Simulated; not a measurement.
# Graphene on MoSe2: bands of a van der Waals stack

Wanted: the spectral function of graphene on MoSe2 in each sheet's zone.

Program: an electronic-structure code. Level of theory: DFT, PBEsol, plane-wave PAW, default files, scalar-relativistic. Results are calculated unless marked as measured.

## 1. The starting structure

The cell holds 26 atoms: 14 C, 8 Se and 4 Mo. Cell: a = 6.541 Å, b = 6.541 Å, c = 20.576 Å, α = 90.0°, β = 90.0°, γ = 120.0°. It derives from C and MoSe2. How the cell was made: stack; lower: MoSe2; upper: graphene; cells lower: 4; cells upper: 7; strain percent: 0.66. Regions: upper, 14 atoms (14 C); lower, 12 atoms (8 Se and 4 Mo). Vacuum lies along c.

## 2. Relaxation

The cut or typed positions aren't at rest, and spectra shift with geometry, so the relaxation comes first. A dipole correction cancels the field between unlike faces. A dispersion term is on, which sets the spacing of the sheets.

input.yaml

```yaml
crystal:
  lattice:
    - [6.540984503, 0.0, 0.0]
    - [-3.2704922515, 5.6646587453, 0.0]
    - [0.0, 0.0, 20.5755360056]
  atoms:
    - { symbol: C, position: [0.190474286, 0.238092857, 0.659790151] }
    - { symbol: C, position: [0.333331429, 0.666664286, 0.659790151] }
    - { symbol: C, position: [0.476188571, 0.095235714, 0.659790151] }
    - { symbol: C, position: [0.619045714, 0.523807143, 0.659790151] }
    - { symbol: C, position: [0.761902857, 0.952378571, 0.659790151] }
    - { symbol: C, position: [0.90476, 0.38095, 0.659790151] }
    - { symbol: C, position: [0.047617143, 0.809521429, 0.659790151] }
    - { symbol: C, position: [0.238097143, 0.047621429, 0.659790151] }
    - { symbol: C, position: [0.380954286, 0.476192857, 0.659790151] }
    - { symbol: C, position: [0.523811429, 0.904764286, 0.659790151] }
    - { symbol: C, position: [0.666668571, 0.333335714, 0.659790151] }
    - { symbol: C, position: [0.809525714, 0.761907143, 0.659790151] }
    - { symbol: C, position: [0.952382857, 0.190478571, 0.659790151] }
    - { symbol: C, position: [0.09524, 0.61905, 0.659790151] }
    - { symbol: Se, position: [0.0, 0.0, 0.496975437] }
    - { symbol: Se, position: [0.0, 0.5, 0.496975437] }
    - { symbol: Se, position: [0.5, 0.0, 0.496975437] }
    - { symbol: Se, position: [0.5, 0.5, 0.496975437] }
    - { symbol: Mo, position: [0.166666666, 0.333333334, 0.418435563] }
    - { symbol: Mo, position: [0.166666667, 0.833333334, 0.418435563] }
    - { symbol: Mo, position: [0.666666666, 0.333333334, 0.418435563] }
    - { symbol: Mo, position: [0.666666666, 0.833333334, 0.418435563] }
    - { symbol: Se, position: [0.0, 0.0, 0.340209849] }
    - { symbol: Se, position: [0.0, 0.5, 0.340209849] }
    - { symbol: Se, position: [0.5, 0.0, 0.340209849] }
    - { symbol: Se, position: [0.5, 0.5, 0.340209849] }
kpoints:
  mp_grid: { grid: [3, 3, 1] }
scf:
  occupations: { method: fermi_dirac, width: 0.05 }
  n_extra_bands: 19
hamiltonian:
  xc: pbesol
  pseudopotentials: { kind: paw }
  dispersion: d3bj
output:
  forces: true
  write_potential: true
  volumetric_format: []
efield:
  axis: 3
  dipole_correction: true
relax:
  f_tol: 0.03
  max_steps: 45
```

On the command line:

```bash
$ dft run input.yaml --threads 4 --pin off --max-ram 14336MiB --backend cpu --events-out ev --progress --plain --runs-dir out
```

Numbers of over 12 decimals in the logs are rounded to 6 here.

Log:

```text
Warning: the atoms were moved onto the symmetric positions of the space group found under crystal.symmetry.tolerance 1.0e-5 (fractional; no operation is sought that the atoms, as they stand in a round, miss by more than twice it, and no atom is moved by as much as it), and the run uses the moved positions. Before a round's move an operation carried an atom to 2.47e-5 Å from where it should land, the largest such dist [...]
scf.n_extra_bands = 19 over 120 filled bands (N_el = 240.0): the run solves 139 bands
Engine: dft, aarch64-unknown-linux-gnu
Pseudopotentials: kind: paw
Pseudopotential: C, paw, valence charge 4, recommended cutoff 420 eV (normal), C.paw
Pseudopotential: Se, paw, valence charge 16, recommended cutoff 420 eV (normal), Se.paw
Pseudopotential: Mo, paw, valence charge 14, recommended cutoff 420 eV (normal), Mo.paw
Functional definition: PBEsol
  exchange = pbesol_x
  correlation = pbesol_c
Crystal: 26 atoms, lattice volume = 762.374 Å³
Basis set: ecut = 420 eV, 14805 PW (Γ), exchange–correlation on 90×90×288 points (8 copies of the dense FFT grid, shifted against one another)
Bands: 139, of which v1, the nominal top of the filled ones, is band 120 counted from 1 (119 counted from 0)
Symmetry: 3 space group operations
Space group: P3 (ITA 143), of the structure as read, at distance tolerance 9.1e-5 Å
k-points: 3 of 9 (time reversal used)
Non-local potential: C, projectors of the file, l = 0: 2, l = 1: 2, l = 2: 1
Non-local potential: Se, projectors of the file, l = 0: 2, l = 1: 2, l = 2: 3, l = 3: 1
Non-local potential: Mo, projectors of the file, l = 0: 3, l = 1: 2, l = 2: 2, l = 3: 1
PAW form: soft (Blöchl's): semilocal exchange-correlation on the pseudo side does not see the compensation charge
PAW frozen core: C, regenerated for the run's functional, and the local potential with it (the file was generated under x = pbe(κ = 0.804, μ = 0.219515), c = pbe(β = 0.066725))
PAW frozen core: Se, regenerated for the run's functional, and the local potential with it (the file was generated under x = pbe(κ = 0.804, μ = 0.219515), c = pbe(β = 0.066725))
PAW frozen core: Mo, regenerated for the run's functional, and the local potential with it (the file was generated under x = pbe(κ = 0.804, μ = 0.219515), c = pbe(β = 0.066725))
PAW one-centre angular grid: C, 110 points (default); XC on 64 Gauss nodes
PAW one-centre angular grid: Se, 590 points (default); XC on 64 Gauss nodes
PAW one-centre angular grid: Mo, 590 points (default); XC on 64 Gauss nodes
Initial density: superposition of atomic densities (neutral atoms: chi_scale 0, normalization atom), corrected by the library's trained network
Initial wavefunctions: pseudopotential atomic-orbital guess
Functional: x = pbesol(κ = 0.804, μ = 0.123457), c = pbesol(β = 0.046)
SCF iter   1: F=—  HF=-66450.389439 eV  |F-HF|=—  |Δ(HF+E_count)|=         —  Δρ=3.87e-3  dr2=1.19e-1  ethr=1.77e-3  p=0.133 e·Å  D=3.15e-2 V/Å  ΔV_dip=-0.65 eV  dr2_dipole=4.94e-3  V_vac-E_F(+/−)=4.27/4.92 eV  ⟨swp⟩=7.3  Hψ=1604  notcnv=0  defer=3
efield: sawtooth ramp at fractional position 0.9500 (placed from the atoms, in the widest stretch of the axis that holds none; the zero of the levels goes with the place), width 0.1000; the density the first Hamiltonian is built on has a dipole p = 0.133 e·Å; the dipole correction subtracts the counter field D = 3.15e-2 V/Å, which shifts the + side's vacuum level by -0.65 eV against the − side's; the planar-averaged density in the ramp window peaks in size at 1.4e-4 e/Å³
preconditioner: auto → LDOS  [metal: Δε(μ)=0.000 eV  Ē_g=9.493 eV  σ=0.050 eV  W_gap=0.00  n_scr=152 (ndim 8)  ℏωp=15.2 eV  f_vac=0.522  D(μ)=4.45/eV (n_scr^D=6)  β→1.0]
SCF iter   2: F=—  HF=-66450.495960 eV  |F-HF|=—  |Δ(HF+E_count)|=   1.07e-1  Δρ=3.95e-3  dr2=7.58e-1  ethr=4.96e-5  p=0.164 e·Å  D=3.88e-2 V/Å  ΔV_dip=-0.80 eV  dr2_dipole=1.53e-1  V_vac-E_F(+/−)=4.39/5.18 eV  ⟨swp⟩=3.0  Hψ=927  notcnv=0  defer=25
SCF iter   3: F=—  HF=-66450.667999 eV  |F-HF|=—  |Δ(HF+E_count)|=   1.72e-1  Δρ=5.60e-3  dr2=2.24e0  ethr=4.96e-5  p=-0.108 e·Å  D=-2.56e-2 V/Å  ΔV_dip=0.53 eV  dr2_dipole=5.31e-1  V_vac-E_F(+/−)=4.38/3.85 eV  ⟨swp⟩=4.7  Hψ=1035  notcnv=0  defer=24  recentre
SCF iter   4: F=—  HF=-66450.409505 eV  |F-HF|=—  |Δ(HF+E_count)|=   2.58e-1  Δρ=9.28e-4  dr2=2.67e-2  ethr=4.96e-5  p=0.083 e·Å  D=1.97e-2 V/Å  ΔV_dip=-0.41 eV  dr2_dipole=5.41e-3  V_vac-E_F(+/−)=4.37/4.77 eV  ⟨swp⟩=3.3  Hψ=762  notcnv=0  defer=20
SCF iter   5: F=—  HF=-66450.406947 eV  |F-HF|=—  |Δ(HF+E_count)|=   2.56e-3  Δρ=4.97e-4  dr2=5.10e-3  ethr=1.11e-5  p=0.068 e·Å  D=1.61e-2 V/Å  ΔV_dip=-0.33 eV  dr2_dipole=3.75e-7  V_vac-E_F(+/−)=4.37/4.70 eV  ⟨swp⟩=2.0  Hψ=552  notcnv=0  defer=20
SCF iter   6: F=—  HF=-66450.406575 eV  |F-HF|=—  |Δ(HF+E_count)|=   3.73e-4  Δρ=1.23e-4  dr2=1.64e-4  ethr=2.12e-6  p=0.063 e·Å  D=1.48e-2 V/Å  ΔV_dip=-0.31 eV  dr2_dipole=1.52e-5  V_vac-E_F(+/−)=4.38/4.68 eV  ⟨swp⟩=2.0  Hψ=524  notcnv=0  defer=20
SCF iter   7: F=—  HF=-66450.406569 eV  |F-HF|=—  |Δ(HF+E_count)|=   5.76e-6  Δρ=5.02e-5  dr2=3.06e-5  ethr=6.83e-8  p=0.060 e·Å  D=1.43e-2 V/Å  ΔV_dip=-0.29 eV  dr2_dipole=3.06e-6  V_vac-E_F(+/−)=4.38/4.67 eV  ⟨swp⟩=2.0  Hψ=566  notcnv=0  defer=20
SCF iter   8: F=-66450.406569 eV  HF=-66450.406579 eV  |F-HF|=9.67e-6  |Δ(HF+E_count)|=   9.82e-6  Δρ=2.86e-5  dr2=1.49e-5  ethr=9.37e-9  p=0.059 e·Å  D=1.39e-2 V/Å  ΔV_dip=-0.29 eV  dr2_dipole=3.75e-7  V_vac-E_F(+/−)=4.38/4.67 eV  ⟨swp⟩=12.0  Hψ=4044  notcnv=0
SCF 1 converged in 8 iterations: F = -66450.406569 eV  dr2 = 1.49e-5
  greatest PAW one-centre occupation: 1.000 electrons in one spin orbital (limit 2), on the Se atom at site 17 (counted from 0), in its partial waves of l = 2
relax step   1: F+E_penalty+E_count = -66450.40656890 eV  Δ(F+E_penalty+E_count) = +0.000e0 eV  max|allowed force component| = 8.763e-1 eV/Å  Δτ_max = 0.0000 Å  (8 SCF iters, dr2 threshold 2.25e-5 eV, accepted)
Initial density: handed on by an earlier stage of this run
Initial wavefunctions: those handed on with the density
iter 1 solved again at ethr=9.78e-5 eV; its pass at ethr=3.10e-3 eV (dr2=2.35e-1 eV) is discarded
SCF iter   1: F=—  HF=-66450.457678 eV  |F-HF|=—  |Δ(HF+E_count)|=         —  Δρ=4.41e-3  dr2=2.16e-1  ethr=9.78e-5  p=0.059 e·Å  D=1.39e-2 V/Å  ΔV_dip=-0.29 eV  dr2_dipole=7.40e-5  V_vac-E_F(+/−)=4.39/4.68 eV  ⟨swp⟩=2.0  Hψ=1309  notcnv=0  defer=19
[...]
preconditioner: auto → LDOS  [metal: Δε(μ)=0.001 eV  Ē_g=9.296 eV  σ=0.050 eV  W_gap=0.00  n_scr=152 (ndim 8)  ℏωp=15.2 eV  f_vac=0.517  D(μ)=4.44/eV (n_scr^D=6)  β→1.0]
SCF iter   2: F=—  HF=-66450.548942 eV  |F-HF|=—  |Δ(HF+E_count)|=   2.70e-4  Δρ=3.24e-4  dr2=2.45e-3  ethr=1.63e-8  p=0.057 e·Å  D=1.35e-2 V/Å  ΔV_dip=-0.28 eV  dr2_dipole=2.69e-7  V_vac-E_F(+/−)=4.39/4.67 eV  ⟨swp⟩=3.0  Hψ=843  notcnv=0  defer=16
SCF iter   3: F=—  HF=-66450.548708 eV  |F-HF|=—  |Δ(HF+E_count)|=   2.35e-4  Δρ=8.08e-6  dr2=1.28e-6  ethr=1.63e-8  p=0.057 e·Å  D=1.35e-2 V/Å  ΔV_dip=-0.28 eV  dr2_dipole=8.49e-9  V_vac-E_F(+/−)=4.39/4.67 eV  ⟨swp⟩=3.0  Hψ=840  notcnv=0  defer=16
SCF iter   4: F=—  HF=-66450.548708 eV  |F-HF|=—  |Δ(HF+E_count)|=   3.94e-7  Δρ=8.70e-6  dr2=2.02e-6  ethr=5.34e-10  p=0.057 e·Å  D=1.35e-2 V/Å  ΔV_dip=-0.28 eV  dr2_dipole=6.60e-9  V_vac-E_F(+/−)=4.39/4.67 eV  ⟨swp⟩=3.0  Hψ=689  notcnv=0  defer=16
SCF iter   5: F=—  HF=-66450.548708 eV  |F-HF|=—  |Δ(HF+E_count)|=   1.68e-7  Δρ=4.21e-6  dr2=6.99e-7  ethr=5.34e-10  p=0.057 e·Å  D=1.35e-2 V/Å  ΔV_dip=-0.28 eV  dr2_dipole=7.59e-8  V_vac-E_F(+/−)=4.39/4.67 eV  ⟨swp⟩=2.0  Hψ=621  notcnv=0  defer=16
SCF iter   6: F=—  HF=-66450.548708 eV  |F-HF|=—  |Δ(HF+E_count)|=   8.23e-8  Δρ=1.87e-6  dr2=1.78e-7  ethr=2.91e-10  p=0.057 e·Å  D=1.35e-2 V/Å  ΔV_dip=-0.28 eV  dr2_dipole=4.10e-8  V_vac-E_F(+/−)=4.39/4.67 eV  ⟨swp⟩=2.0  Hψ=504  notcnv=0  defer=16
SCF iter   7: F=-66450.548708 eV  HF=-66450.548708 eV  |F-HF|=5.85e-8  |Δ(HF+E_count)|=   1.95e-8  Δρ=1.74e-6  dr2=9.19e-8  ethr=4.17e-11  p=0.057 e·Å  D=1.35e-2 V/Å  ΔV_dip=-0.28 eV  dr2_dipole=5.08e-9  V_vac-E_F(+/−)=4.39/4.67 eV  ⟨swp⟩=9.3  Hψ=2662  notcnv=0
SCF 8 converged in 7 iterations: F = -66450.548708 eV  dr2 = 9.19e-8
relax step   8: F+E_penalty+E_count = -66450.54870761 eV  Δ(F+E_penalty+E_count) = -3.275e-5 eV  max|allowed force component| = 3.480e-3 eV/Å  Δτ_max = 0.0000 Å  (7 SCF iters, accepted)
NSCF: frozen V_eff on 3 k-points
the band table was solved once a step of the walk had ended and its energy, with any forces and stress, was formed, with the checks that follow a solve (1825 applications of the Hamiltonian). They found nothing against the state; the energy, forces and stress were not computed again (output.eigenvalues in the input reference)
WARN: The output density's exchange-correlation potential varies sharply where the density is thin. Do not read a vacuum level from v_tot or v_xc, or from such a field of the output density. On a cell that repeats whose density bears no net charge and no dipole along the vacuum's axis use v_es (v_loc + v_h of the components); under efield.dipole_correction with no amplitude use v_es + v_field, which holds any externa [...]
SCF converged after 7 iterations
Free energy (F): -66450.548708 eV
Harris-Foulkes:  -66450.548708 eV  (|F-HF|=5.85e-8)
Internal energy: -66450.517901 eV  (E = F + TS)
E sigma→0 (E₀):  -66450.533304 eV
Entropy (-TS):   -0.030807 eV (-1.185 meV/atom)
Fermi energy:    2.776535 eV
Dipole field:    D = 0.013576 V/Å  (p = 0.057196 e·Å, saw-weighted, corrected)
Work function:   Φ+ = 4.3874 eV   Φ− = 4.6668 eV
Levels:          The Fermi level and band energies are counted from a zero that moves with the ramp; work functions are not
--- Per-component energies (eV) ---
  E_band       = -5442.874945
  E_kinetic    = 3987.480136
  E_local      = -193668.662966  (includes V_loc(G=0)·N_el)
  E_nonlocal   = -3777.459952
  E_hartree    = 94740.690057
  E_xc         = -2225.895352
  E_vxc        = -2531.030755  (∫ρ·V_xc dr)
  E_paw        = -28855.198537  (= ΣΔE_a)
  E_vpaw       = 1063.647021  (= ΣTr[D̂ρ^β])
  E_aug_tail   = -0.004495  (compensation charges beyond the density's cutoff)
  E_efield     = 0.000388  (sawtooth field / dipole correction)
  E_vefield    = 1.714974  (∫n·V_field dr)
  E_ewald      = 63344.490098
  E_disp       = -5.157486  (pairwise vdW)
  E_core_change = 9.200208  (= ΣΔE_core)
  E_smearing   = -0.030807  (= −TS)
  E_closure    = 0.000000  (closes the sum)
  Σ components = -66450.548708   (vs F -66450.548708, Δ=0.00e0)
--- Forces (eV/Å), atoms counted from 1 ---
  atom   1  C      0.00293567     0.00141582     0.00195258
  atom   2  C     -0.00000000    -0.00000000     0.00218555
  atom   3  C      0.00216380    -0.00149014    -0.00096436
  atom   4  C     -0.00237240    -0.00112884    -0.00096436
  atom   5  C     -0.00269397     0.00183446     0.00195258
  atom   6  C      0.00020860     0.00261898    -0.00096436
  atom   7  C     -0.00024170    -0.00325027     0.00195258
  atom   8  C      0.00347953     0.00074341     0.00179436
  atom   9  C      0.00284445    -0.00172529    -0.00092438
  atom  10  C      0.00007192     0.00332601    -0.00092438
  atom  11  C     -0.00000000     0.00000000     0.00320712
  atom  12  C     -0.00109595    -0.00338507     0.00179436
  atom  13  C     -0.00238358     0.00264166     0.00179436
  atom  14  C     -0.00291637    -0.00160072    -0.00092438
  atom  15  Se     0.00000000     0.00000000    -0.00044184
  atom  16  Se    -0.00125164    -0.00084393    -0.00076191
  atom  17  Se    -0.00010505     0.00150592    -0.00076191
  atom  18  Se     0.00135669    -0.00066199    -0.00076191
  atom  19  Mo    -0.00018795     0.00059384     0.00026916
  atom  20  Mo     0.00060826    -0.00013415     0.00026916
  atom  21  Mo     0.00000000     0.00000000     0.00171333
  atom  22  Mo    -0.00042031    -0.00045970     0.00026916
  atom  23  Se     0.00000000     0.00000000    -0.00302061
  atom  24  Se    -0.00078713    -0.00060480    -0.00261388
  atom  25  Se    -0.00013020     0.00098407    -0.00261388
  atom  26  Se     0.00091733    -0.00037928    -0.00261388
  max |Σ_I F_I| component: 1.02e-4 eV/Å
--- Band table (eV) ---
  k-point 0: bands = [... 116 lower, 1.4633, 1.4659, 1.4659, 1.7791, 4.0878, 4.0878, 4.0893, 4.5009, ... 15 higher]
  k-point 1: bands = [... 116 lower, 1.1910, 1.5891, 1.6766, 1.6823, 4.0515, 4.0549, 4.0703, 4.1769, ... 15 higher]
  k-point 2: bands = [... 116 lower, 1.3309, 1.3335, 2.0791, 2.7762, 2.7768, 3.6415, 3.7361, 3.7407, ... 15 higher]
--- Relaxed structure (8 steps of the walk, 8 accepted, 0 SCFs on fresh bases) ---
  F+E_penalty+E_count = -66450.54870761 eV   max|allowed force component| = 3.480e-3 eV/Å
  atoms:
    - { symbol: C, position: [0.190501, 0.238164, 0.660181] }
    - { symbol: C, position: [0.333333, 0.666667, 0.660697] }
    - { symbol: C, position: [0.476188, 0.095267, 0.660514] }
    - { symbol: C, position: [0.619079, 0.523812, 0.660514] }
    - { symbol: C, position: [0.761836, 0.952337, 0.660181] }
    - { symbol: C, position: [0.904733, 0.380921, 0.660514] }
    - { symbol: C, position: [0.047663, 0.809499, 0.660181] }
    - { symbol: C, position: [0.238160, 0.047694, 0.660164] }
    - { symbol: C, position: [0.380914, 0.476212, 0.660605] }
    - { symbol: C, position: [0.523788, 0.904702, 0.660605] }
    - { symbol: C, position: [0.666667, 0.333333, 0.660474] }
    - { symbol: C, position: [0.809534, 0.761840, 0.660164] }
    - { symbol: C, position: [0.952306, 0.190466, 0.660164] }
    - { symbol: C, position: [0.095298, 0.619086, 0.660605] }
    - { symbol: Se, position: [6.405170055271586e-18, -4.089453667918102e-18, 0.498469] }
    - { symbol: Se, position: [-0.000178579, 0.500021, 0.498299] }
    - { symbol: Se, position: [0.500200, 0.000178579, 0.498299] }
    - { symbol: Se, position: [0.499979, 0.499800, 0.498299] }
    - { symbol: Mo, position: [0.166536, 0.333221, 0.417886] }
    - { symbol: Mo, position: [0.166685, 0.833464, 0.417886] }
    - { symbol: Mo, position: [0.666667, 0.333333, 0.417795] }
    - { symbol: Mo, position: [0.666779, 0.833315, 0.417886] }
    - { symbol: Se, position: [5.3809657500129024e-18, -4.0894536679181e-18, 0.337304] }
    - { symbol: Se, position: [0.000105875, 0.500119, 0.337285] }
    - { symbol: Se, position: [0.500013, -0.000105875, 0.337285] }
    - { symbol: Se, position: [0.499881, 0.499987, 0.337285] }
```

Elapsed: 1.8 min, on 4 threads of Arm Neoverse V1, shared host; peak memory 1.8 GiB; 6.3 min of CPU time.

Relaxation path:

| step | energy less that of the first step (eV) | largest force component (eV/Å) |
| --- | --- | --- |
| 1 | 0.0000 | 0.8763 |
| 2 | -0.0118 | 0.7296 |
| 3 | -0.1315 | 0.0383 |
| 4 | -0.1316 | 0.0382 |
| 5 | -0.1339 | 0.0414 |
| 6 | -0.1371 | 0.2511 |
| 7 | -0.1421 | 0.0032 |
| 8 | -0.1421 | 0.0035 |

The run keeps the 3 symmetry operations that it works with, so distortions that break them were not tested.

The atoms that moved most (Å):

| atom | dx | dy | dz | length |
| --- | --- | --- | --- | --- |
| Se26 | -0.001 | 0.000 | -0.060 | 0.060 |
| Se24 | 0.000 | 0.001 | -0.060 | 0.060 |
| Se25 | 0.000 | -0.001 | -0.060 | 0.060 |
| Se23 | 0.000 | 0.000 | -0.060 | 0.060 |
| Se15 | 0.000 | 0.000 | 0.031 | 0.031 |
| Se16 | -0.001 | 0.000 | 0.027 | 0.027 |
| Se17 | 0.001 | 0.001 | 0.027 | 0.027 |
| Se18 | 0.001 | -0.001 | 0.027 | 0.027 |

Numbers from this step:

```
free energy               : -66450.5487 eV
energy at zero smearing   : -66450.5333 eV
smearing term TS          : 0.03081 eV
Fermi energy              : 2.777 eV
symmetry operations       : 3
work function, upper face : 4.388 eV
work function, lower face : 4.666 eV
```

The relaxation ends 5.5 meV an atom lower, with a largest force component of 0.0035 eV/Å.

(Continued in part 2 of 4.)

[Logs are printed without paths, hosts, clocks, repeated set-up lines and the standing remarks that a program may print on its own settings, such as how far it seeks lower states.]

[Hosts, paths, dates, database ids (printed as entryN), source tags and the programs' standing remarks are cut or masked in the printed files.]

[Maps of the electrostatic potential energy from the program leave out the sawtooth potential of an applied field or a dipole correction, so their vacuum need not be flat; work functions include it.]
